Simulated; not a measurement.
## BaTiO3 (P4mm) under uniaxial strain along c

Aim: how do the optical modes of BaTiO3 (P4mm) shift and split under this strain?

Calculated with an electronic-structure code; DFT LDA, scalar-relativistic, plane waves, PAW; PAW set soft_1.

The database entry behind the starting cell differs from later determinations by our own check (c/a about 0.6 % short), so it need not match the best structure at ambient conditions.

## (1) The structure

Symmetry: P4mm, No. 99, tetragonal system. The conventional cell has a = 4.000 Å, b = 4.000 Å, c = 4.018 Å, α = 90.00°, β = 90.00°, γ = 90.00°. O has 2 Ti at 1.89 to 2.13 Å and 4 Ba at 2.83 Å nearest. Nearest to O lie 2 Ti at 2.00 Å and 4 Ba at 2.79 to 2.88 Å. Nearest to Ti lie 6 O at 1.89 to 2.13 Å. Nearest to Ba lie 12 O at 2.79 to 2.88 Å. Farther neighbours and most contacts between anions are not listed.

## (2) A rough relaxation first

A rough relaxation comes first, because large forces or stress need no tight tolerances yet.

input.yaml

```yaml
crystal:
  lattice:
    - [3.9998, 0.0, 0.0]
    - [0.0, 3.9998, 0.0]
    - [0.0, 0.0, 4.018]
  atoms:
    - { symbol: O, position: [0.5, 0.5, 0.019] }
    - { symbol: O, position: [0.5, 0.0, 0.517] }
    - { symbol: O, position: [0.0, 0.5, 0.517] }
    - { symbol: Ti, position: [0.5, 0.5, 0.49] }
    - { symbol: Ba, position: [0.0, 0.0, 0.0] }
kpoints:
  mp_grid: { grid: [6, 6, 6] }
hamiltonian:
  xc: lda
  pseudopotentials: { kind: paw, paw: { folder: soft_1 }, xc_functional: pbe }
scf:
  occupations: { method: gaussian, width: 0.1 }
output:
  forces: true
  stress: true
  eigenvalues: true
relax:
  adjacent_minimum: "off"
  f_tol: 0.05
  max_steps: 80
  cell: { stress_tol: 0.5 }
```

Command:

```bash
> dft run input.yaml --threads 8 --pin off --max-ram 20480MiB --backend cpu --events-out ev --progress --plain --runs-dir out
```

Numbers of over 12 decimals in the logs are rounded to 6 here.

Log:

```text
The last accepted step is kept in <dir> (removed where the run ends without a failure and the disk answers)
Engine: dft, aarch64-unknown-linux-gnu
Pseudopotentials: kind: paw
Pseudopotential: O, paw, valence charge 6, recommended cutoff 420 eV (normal), soft_1/O.paw
Pseudopotential: Ti, paw, valence charge 12, recommended cutoff 420 eV (normal), soft_1/Ti.paw
[...]
cell:  # Å, volume = 61.3637 Å³
    - [3.927374, 0, -1.3691710893729163e-17]
    - [0, 3.927374, 0]
    - [-1.3754011293315613e-17, 0, 3.978390]
  atoms:
    - { symbol: O, position: [0.5, 0.5, 0.022631] }
    - { symbol: O, position: [0.5, 0, 0.515466] }
    - { symbol: O, position: [-2.9930111831145027e-19, 0.5, 0.515466] }
    - { symbol: Ti, position: [0.5, 0.5, 0.488502] }
    - { symbol: Ba, position: [1.822377297619972e-19, 0, 0.000933724] }
[key lines of the parts left out:]
SCF converged after 6 iterations
Free energy (F): -9904.638214 eV
Fermi energy:    11.510120 eV
P = ⅓ Tr σ = -0.1563 GPa (-1.563 kbar)
```

Elapsed: 20 s, on 8 threads of Arm Neoverse N1, shared host; peak memory 0.51 GiB.

Relaxation path:

```csv
step,energy less that of the first step (eV),largest force component (eV/Å),pressure (GPa),volume (Å³)
1,0.0000,0.4241,-8.53,64.28
2,-0.0952,0.0885,1.00,60.94
3,-0.0954,0.0800,-0.05,61.30
4,-0.0958,0.0384,-0.13,61.32
5,-0.0960,0.0343,-0.01,61.28
6,-0.0961,0.0371,0.06,61.27
7,-0.0962,0.0348,0.10,61.28
8,-0.0962,0.0185,0.11,61.32
9,-0.0961,0.0075,0.04,61.36
10*,-0.0881,0.0078,-0.16,61.36
```

Relaxation steps marked * repeat the geometry before them on a plane-wave basis chosen anew for their cell, so energy and pressure can jump there.

Forces are held to the 8 operations that the run works with; a distortion that breaks them can't arise in this run.

```
conventional cell, symmetrised  before  after  change
                         a (Å)   4.000  3.927  -1.8 %
                         b (Å)   4.000  3.927  -1.8 %
                         c (Å)   4.018  3.978  -1.0 %
              volume (Å³/atom)   12.86  12.27  -4.5 %
```

The atoms that moved most (Å, as changes of fractional coordinates times the final cell):

| atom | dx | dy | dz | length |
| --- | --- | --- | --- | --- |
| O1 | 0.000 | 0.000 | 0.014 | 0.014 |
| O2 | 0.000 | 0.000 | -0.006 | 0.006 |
| O3 | 0.000 | 0.000 | -0.006 | 0.006 |
| Ti4 | 0.000 | 0.000 | -0.006 | 0.006 |

Numbers from this step:

* pressure: -0.1563 GPa
* gap on the k-mesh: 1.851 eV
* volume per atom: 12.27 Å³

In this step the volume went from 12.86 to 12.27 Å³/atom.

## (3) Bringing the structure to rest

The cell and atoms are relaxed, since residual forces and stress would shift the frequencies.

input.yaml

```yaml
crystal:
  lattice:
    - [3.9273737182, 0.0, 0.0]
    - [0.0, 3.9273737182, 0.0]
    - [0.0, 0.0, 3.9783895761]
  atoms:
    - { symbol: O, position: [0.5, 0.5, 0.0226313553] }
    - { symbol: O, position: [0.5, 0.0, 0.5154664837] }
    - { symbol: O, position: [0.0, 0.5, 0.5154664837] }
    - { symbol: Ti, position: [0.5, 0.5, 0.4885019537] }
    - { symbol: Ba, position: [0.0, 0.0, 0.0009337237] }
kpoints:
  mp_grid: { grid: [8, 8, 8] }
hamiltonian:
  xc: lda
  pseudopotentials: { kind: paw, paw: { folder: soft_1 }, xc_functional: pbe }
scf:
  occupations: { method: gaussian, width: 0.02 }
output:
  forces: true
  stress: true
  eigenvalues: true
  write_density: true
  write_potential: true
  elf: true
  volumetric_format: npy
relax:
  adjacent_minimum: "off"
  f_tol: 0.005
  max_steps: 80
  cell: { stress_tol: 0.05 }
```

Log:

```text
[...]
Crystal: 5 atoms, lattice volume = 61.364 Å³
Basis set: ecut = 420 eV, 1213 PW (Γ)
Bands: 25, of which v1, the nominal top of the filled ones, is band 20 counted from 1 (19 counted from 0)
Symmetry: 8 space group operations
[...]
k-points: 75 of 512 (time reversal used)
[...]
SCF iter   1: F=—  HF=-9905.108152 eV  |F-HF|=—  |Δ(HF+E_count)|=         —  Δρ=5.43e-2  dr2=1.88e0  ethr=3.10e-3  ⟨swp⟩=8.2  Hψ=9648  notcnv=0
[...]
SCF iter   7: F=-9904.638351 eV  HF=-9904.638351 eV  |F-HF|=4.18e-8  |Δ(HF+E_count)|=   3.19e-7  Δρ=1.10e-5  dr2=6.82e-8  ethr=2.50e-10  ⟨swp⟩=13.1  Hψ=14343  notcnv=0
SCF 1 converged in 7 iterations: F = -9904.638351 eV  dr2 = 6.82e-8
[...]
relax step   1: F+E_penalty+E_count = -9904.63835088 eV  Δ(F+E_penalty+E_count) = +0.000e0 eV  max|allowed force component| = 8.491e-3 eV/Å  Δτ_max = 0.0000 Å  P = -0.155 GPa  Ω = 61.364 Å³  (7 SCF iters, dr2 threshold 1.00e-7 eV, accepted)
Crystal: 5 atoms, lattice volume = 61.304 Å³
[...]
SCF iter   6: F=-9904.638593 eV  HF=-9904.638593 eV  |F-HF|=7.28e-12  |Δ(HF+E_count)|=  7.46e-11  Δρ=1.75e-7  dr2=1.57e-11  ethr=1.00e-12  ⟨swp⟩=4.3  Hψ=9180  notcnv=0
SCF 2 converged in 6 iterations: F = -9904.638593 eV  dr2 = 1.57e-11
relax step   2: F+E_penalty+E_count = -9904.63859338 eV  Δ(F+E_penalty+E_count) = -2.425e-4 eV  max|allowed force component| = 9.543e-3 eV/Å  Δτ_max = 0.0009 Å  P = +0.022 GPa  Ω = 61.304 Å³  energy of the carried Pulay correction = +2.089e-4 eV  (6 SCF iters, accepted)
Crystal: 5 atoms, lattice volume = 61.308 Å³
[...]
SCF iter   6: F=-9904.638581 eV  HF=-9904.638581 eV  |F-HF|=5.46e-12  |Δ(HF+E_count)|=  5.46e-12  Δρ=1.06e-7  dr2=5.75e-12  ethr=1.00e-12  ⟨swp⟩=4.9  Hψ=8275  notcnv=0
SCF 3 converged in 6 iterations: F = -9904.638581 eV  dr2 = 5.75e-12
relax step   3: F+E_penalty+E_count = -9904.63858093 eV  Δ(F+E_penalty+E_count) = +1.245e-5 eV  max|allowed force component| = 7.038e-3 eV/Å  Δτ_max = 0.0009 Å  P = +0.011 GPa  Ω = 61.308 Å³  energy of the carried Pulay correction = +1.964e-4 eV  (6 SCF iters, accepted)
[...]
relax step   4: F+E_penalty+E_count = -9904.63857581 eV  Δ(F+E_penalty+E_count) = +5.120e-6 eV  max|allowed force component| = 6.568e-3 eV/Å  Δτ_max = 0.0005 Å  P = +0.000 GPa  Ω = 61.310 Å³  energy of the carried Pulay correction = +1.883e-4 eV  (6 SCF iters, accepted)
[...]
relax step   5: F+E_penalty+E_count = -9904.63857824 eV  Δ(F+E_penalty+E_count) = -2.433e-6 eV  max|allowed force component| = 7.382e-3 eV/Å  Δτ_max = 0.0003 Å  P = -0.005 GPa  Ω = 61.310 Å³  energy of the carried Pulay correction = +1.888e-4 eV  (6 SCF iters, accepted)
[...]
relax step   6: F+E_penalty+E_count = -9904.63863751 eV  Δ(F+E_penalty+E_count) = -5.927e-5 eV  max|allowed force component| = 1.948e-3 eV/Å  Δτ_max = 0.0015 Å  P = -0.004 GPa  Ω = 61.295 Å³  energy of the carried Pulay correction = +2.397e-4 eV  (6 SCF iters, accepted)
[...]
SCF iter   8: F=-9904.638436 eV  HF=-9904.638436 eV  |F-HF|=0.00e0  |Δ(HF+E_count)|=    0.00e0  Δρ=1.83e-10  dr2=2.23e-17  ethr=1.00e-12  ⟨swp⟩=1.7  Hψ=4360  notcnv=0
SCF 7 converged in 8 iterations: F = -9904.638436 eV  dr2 = 2.23e-17
relax step   7: F+E_penalty+E_count = -9904.63843570 eV  Δ(F+E_penalty+E_count) = +2.018e-4 eV  max|allowed force component| = 1.940e-3 eV/Å  Δτ_max = 0.0000 Å  P = -0.010 GPa  Ω = 61.295 Å³  stress off target by 2.09e-2 GPa  SCF on the basis re-selected at this cell (its energy is not comparable with the rows above)  (8 SCF iters)
[...]
SCF converged after 8 iterations
Free energy (F): -9904.638436 eV
[...]
Internal energy: -9904.638436 eV  (E = F + TS)
E sigma→0 (E₀):  -9904.638436 eV
Fermi energy:    11.522927 eV
[...]
--- Forces (eV/Å), atoms counted from 1 ---
  atom   1  O     -0.00000000     0.00000000     0.00193550
  atom   2  O      0.00000000     0.00000000    -0.00067439
  atom   3  O     -0.00000000    -0.00000000    -0.00067439
  atom   4  Ti    -0.00000000     0.00000000    -0.00094264
  atom   5  Ba     0.00000000     0.00000000     0.00033280
  max |Σ_I F_I| component: 2.31e-5 eV/Å
--- Stress (GPa, compression-positive) ---
       -0.004514      -0.000000      -0.000000
       -0.000000      -0.004514       0.000000
       -0.000000       0.000000      -0.020890
  P = ⅓ Tr σ = -0.0100 GPa (-0.100 kbar)
--- Band table (eV; the first three rows and the last of 75) ---
  k-point 0: bands = [... 16 lower, 9.3133, 10.3407, 10.3581, 10.3581, 12.4489, 12.6967, 12.6967, 15.0345, ... 1 higher]
  k-point 1: bands = [... 16 lower, 9.1739, 9.9812, 10.2879, 10.2879, 12.4689, 12.9771, 12.9771, 15.0358, ... 1 higher]
  k-point 2: bands = [... 16 lower, 8.8717, 9.3109, 10.1281, 10.1281, 12.5182, 13.5866, 13.5866, 15.0378, ... 1 higher]
  k-point 74: bands = [... 16 lower, 8.2378, 10.4691, 10.4691, 10.5969, 15.0813, 15.0813, 15.1093, 17.4214, ... 1 higher]
--- Relaxed structure (6 steps of the walk, 6 accepted, 1 SCFs on fresh bases) ---
[...]
cell:  # Å, volume = 61.2952 Å³
    - [3.926985, 0.0, 0]
    - [0.0, 3.926985, 0.0]
    - [0, 0.0, 3.974734]
  atoms:
    - { symbol: O, position: [0.5, 0.5, 0.022100] }
    - { symbol: O, position: [0.5, 0.0, 0.515471] }
    - { symbol: O, position: [0, 0.5, 0.515471] }
    - { symbol: Ti, position: [0.5, 0.5, 0.488895] }
    - { symbol: Ba, position: [0, 0.0, 0.0010629] }
```

Elapsed: 25 s, on 8 threads; peak memory 0.56 GiB.

Little changed from the start: no atom moved by 0.005 Å and no cell edge by 0.1 %.

Numbers from this step:

```
pressure          : -0.009973 GPa
gap on the k-mesh : 1.852 eV
volume per atom   : 12.26 Å³
```

ELF in the ac plane at fractional y = 0.500, with atoms of O and Ti within 0.2 Å of it. It is the smooth field of the valence electrons, not physical close to the nuclei.

Values, 14 rows by 14 columns, each cell a mean:
```
0.02 0.03 0.08 0.33 0.68 0.81 0.75 0.68 0.77 0.79 0.59 0.23 0.05 0.02
0.08 0.06 0.06 0.17 0.49 0.75 0.81 0.82 0.80 0.68 0.39 0.12 0.05 0.07
0.39 0.31 0.16 0.10 0.18 0.36 0.45 0.47 0.44 0.31 0.14 0.10 0.21 0.34
0.73 0.67 0.47 0.19 0.08 0.11 0.18 0.22 0.16 0.09 0.09 0.26 0.56 0.69
0.79 0.80 0.71 0.34 0.12 0.32 0.56 0.63 0.52 0.23 0.13 0.47 0.77 0.80
0.56 0.72 0.77 0.41 0.25 0.63 0.74 0.74 0.74 0.51 0.21 0.55 0.80 0.68
0.33 0.62 0.77 0.40 0.35 0.72 0.69 0.60 0.72 0.63 0.27 0.55 0.78 0.54
0.63 0.75 0.75 0.35 0.32 0.71 0.72 0.66 0.74 0.61 0.23 0.49 0.80 0.72
0.80 0.80 0.67 0.26 0.18 0.52 0.69 0.72 0.67 0.40 0.14 0.38 0.75 0.80
0.69 0.62 0.39 0.14 0.09 0.20 0.32 0.37 0.30 0.15 0.09 0.20 0.48 0.64
0.33 0.25 0.13 0.12 0.25 0.39 0.45 0.46 0.44 0.36 0.20 0.11 0.17 0.28
0.07 0.06 0.07 0.24 0.56 0.75 0.77 0.75 0.77 0.71 0.47 0.17 0.06 0.06
0.02 0.03 0.10 0.39 0.72 0.80 0.65 0.52 0.70 0.80 0.65 0.28 0.05 0.02
0.01 0.02 0.11 0.43 0.74 0.78 0.55 0.34 0.63 0.80 0.68 0.32 0.06 0.02
```
Columns run along a (3.9 Å), rows up along c (4.0 Å). Atoms in or near the plane, at fractional coordinates: O at (0.50, 0.02), O at (0.00, 0.52), Ti at (0.50, 0.49).

Valence density in the ac plane at fractional y = 0.500, with atoms of O and Ti within 0.2 Å of it. It is the smooth field of the valence electrons, not physical close to the nuclei.

Ten even steps from '_' (0 e/Å³) to '@' (11 e/Å³), each cell a mean:
```
__________..--==--..________
____________......__________
____________________________
____________________________
::..________..::..________..
++--..____::++**==..____::==
##==..__..==%%@@##::____::++
==--..____--##@@**::____..--
....______..--++--..______..
____________....____________
____________________________
__________..::::..__________
__________::==++--..________
__________::++##==..________
```
Columns run along a (3.9 Å), rows up along c (4.0 Å). Atoms in or near the plane, at fractional coordinates: O at (0.50, 0.02), O at (0.00, 0.52), Ti at (0.50, 0.49).

Electrostatic potential energy in the ac plane at fractional y = 0.500, with atoms of O and Ti within 0.2 Å of it. With pseudopotentials it is smooth inside the atoms' cores, unlike the true potential.

Ten even steps from '0' (-33 eV) to '9' (15 eV), each cell a mean:
```
99999521269999
99999854699999
99999988899999
99998766689999
45897422358975
01585100026841
00474100015730
02674100025841
46886210137885
99998543468999
99999876789999
99999743489999
99999410159999
99998300159999
```
Columns run along a (3.9 Å; values clipped at the 3rd and 97th percentile), rows up along c (4.0 Å). Atoms in or near the plane, at fractional coordinates: O at (0.50, 0.02), O at (0.00, 0.52), Ti at (0.50, 0.49).

In this step the volume went from 12.27 to 12.26 Å³/atom.

## (4) Tight relaxation

Phonons need small forces and stress, so the relaxation is finished with tight tolerances on 8×8×8 k points.

input.yaml

```yaml
crystal:
  lattice:
    - [3.926985163, 0.0, 0.0]
    - [0.0, 3.926985163, 0.0]
    - [0.0, 0.0, 3.9747338287]
  atoms:
    - { symbol: O, position: [0.5, 0.5, 0.0220999154] }
    - { symbol: O, position: [0.5, 0.0, 0.5154712037] }
    - { symbol: O, position: [0.0, 0.5, 0.5154712037] }
    - { symbol: Ti, position: [0.5, 0.5, 0.4888947737] }
    - { symbol: Ba, position: [0.0, 0.0, 0.0010629036] }
kpoints:
  mp_grid: { grid: [8, 8, 8] }
hamiltonian:
  xc: lda
  pseudopotentials: { kind: paw, paw: { folder: soft_1 }, xc_functional: pbe }
scf:
  occupations: { method: fixed }
output:
  forces: true
  stress: true
  eigenvalues: true
relax:
  adjacent_minimum: "off"
  f_tol: 0.001
  max_steps: 60
  cell: { stress_tol: 0.01 }
```

Log:

```text
[...]
Crystal: 5 atoms, lattice volume = 61.295 Å³
Basis set: ecut = 420 eV, 1213 PW (Γ)
Bands: 25, of which v1, the nominal top of the filled ones, is band 20 counted from 1 (19 counted from 0)
Symmetry: 8 space group operations
[...]
k-points: 75 of 512 (time reversal used)
[...]
--- Relaxed structure (2 steps of the walk, 2 accepted, 1 SCFs on fresh bases) ---
[...]
cell:  # Å, volume = 61.2921 Å³
    - [3.926971, 0, 0]
    - [0, 3.926971, 0]
    - [0, 0, 3.974562]
  atoms:
    - { symbol: O, position: [0.500000, 0.500000, 0.022104] }
    - { symbol: O, position: [0.500000, 0, 0.515455] }
    - { symbol: O, position: [0, 0.500000, 0.515455] }
    - { symbol: Ti, position: [0.500000, 0.500000, 0.488898] }
    - { symbol: Ba, position: [0, 0, 0.00108764] }
[key lines of the parts left out:]
SCF converged after 6 iterations
Free energy (F): -9904.638440 eV
Fermi energy:    10.597625 eV
P = ⅓ Tr σ = -0.0001 GPa (-0.001 kbar)
```

The job ended after 11 s (8 threads; peak memory 0.55 GiB).

Little changed from the start: no atom moved by 0.005 Å and no cell edge by 0.1 %.

Numbers from this step:

* pressure: -7.60e-5 GPa

The largest force component left is 0.57 meV/Å and the pressure is 0.000 GPa, within the tolerances set. The cell now holds 12.26 Å³/atom.

(Part 1 of 3 ends here.)

[Logs are printed without paths, hosts, clocks, repeated set-up lines and the standing remarks that a program may print on its own settings, such as how far it seeks lower states.]

[Hosts, paths, dates, database ids (printed as entryN), source tags and the programs' standing remarks are cut or masked in the printed files.]
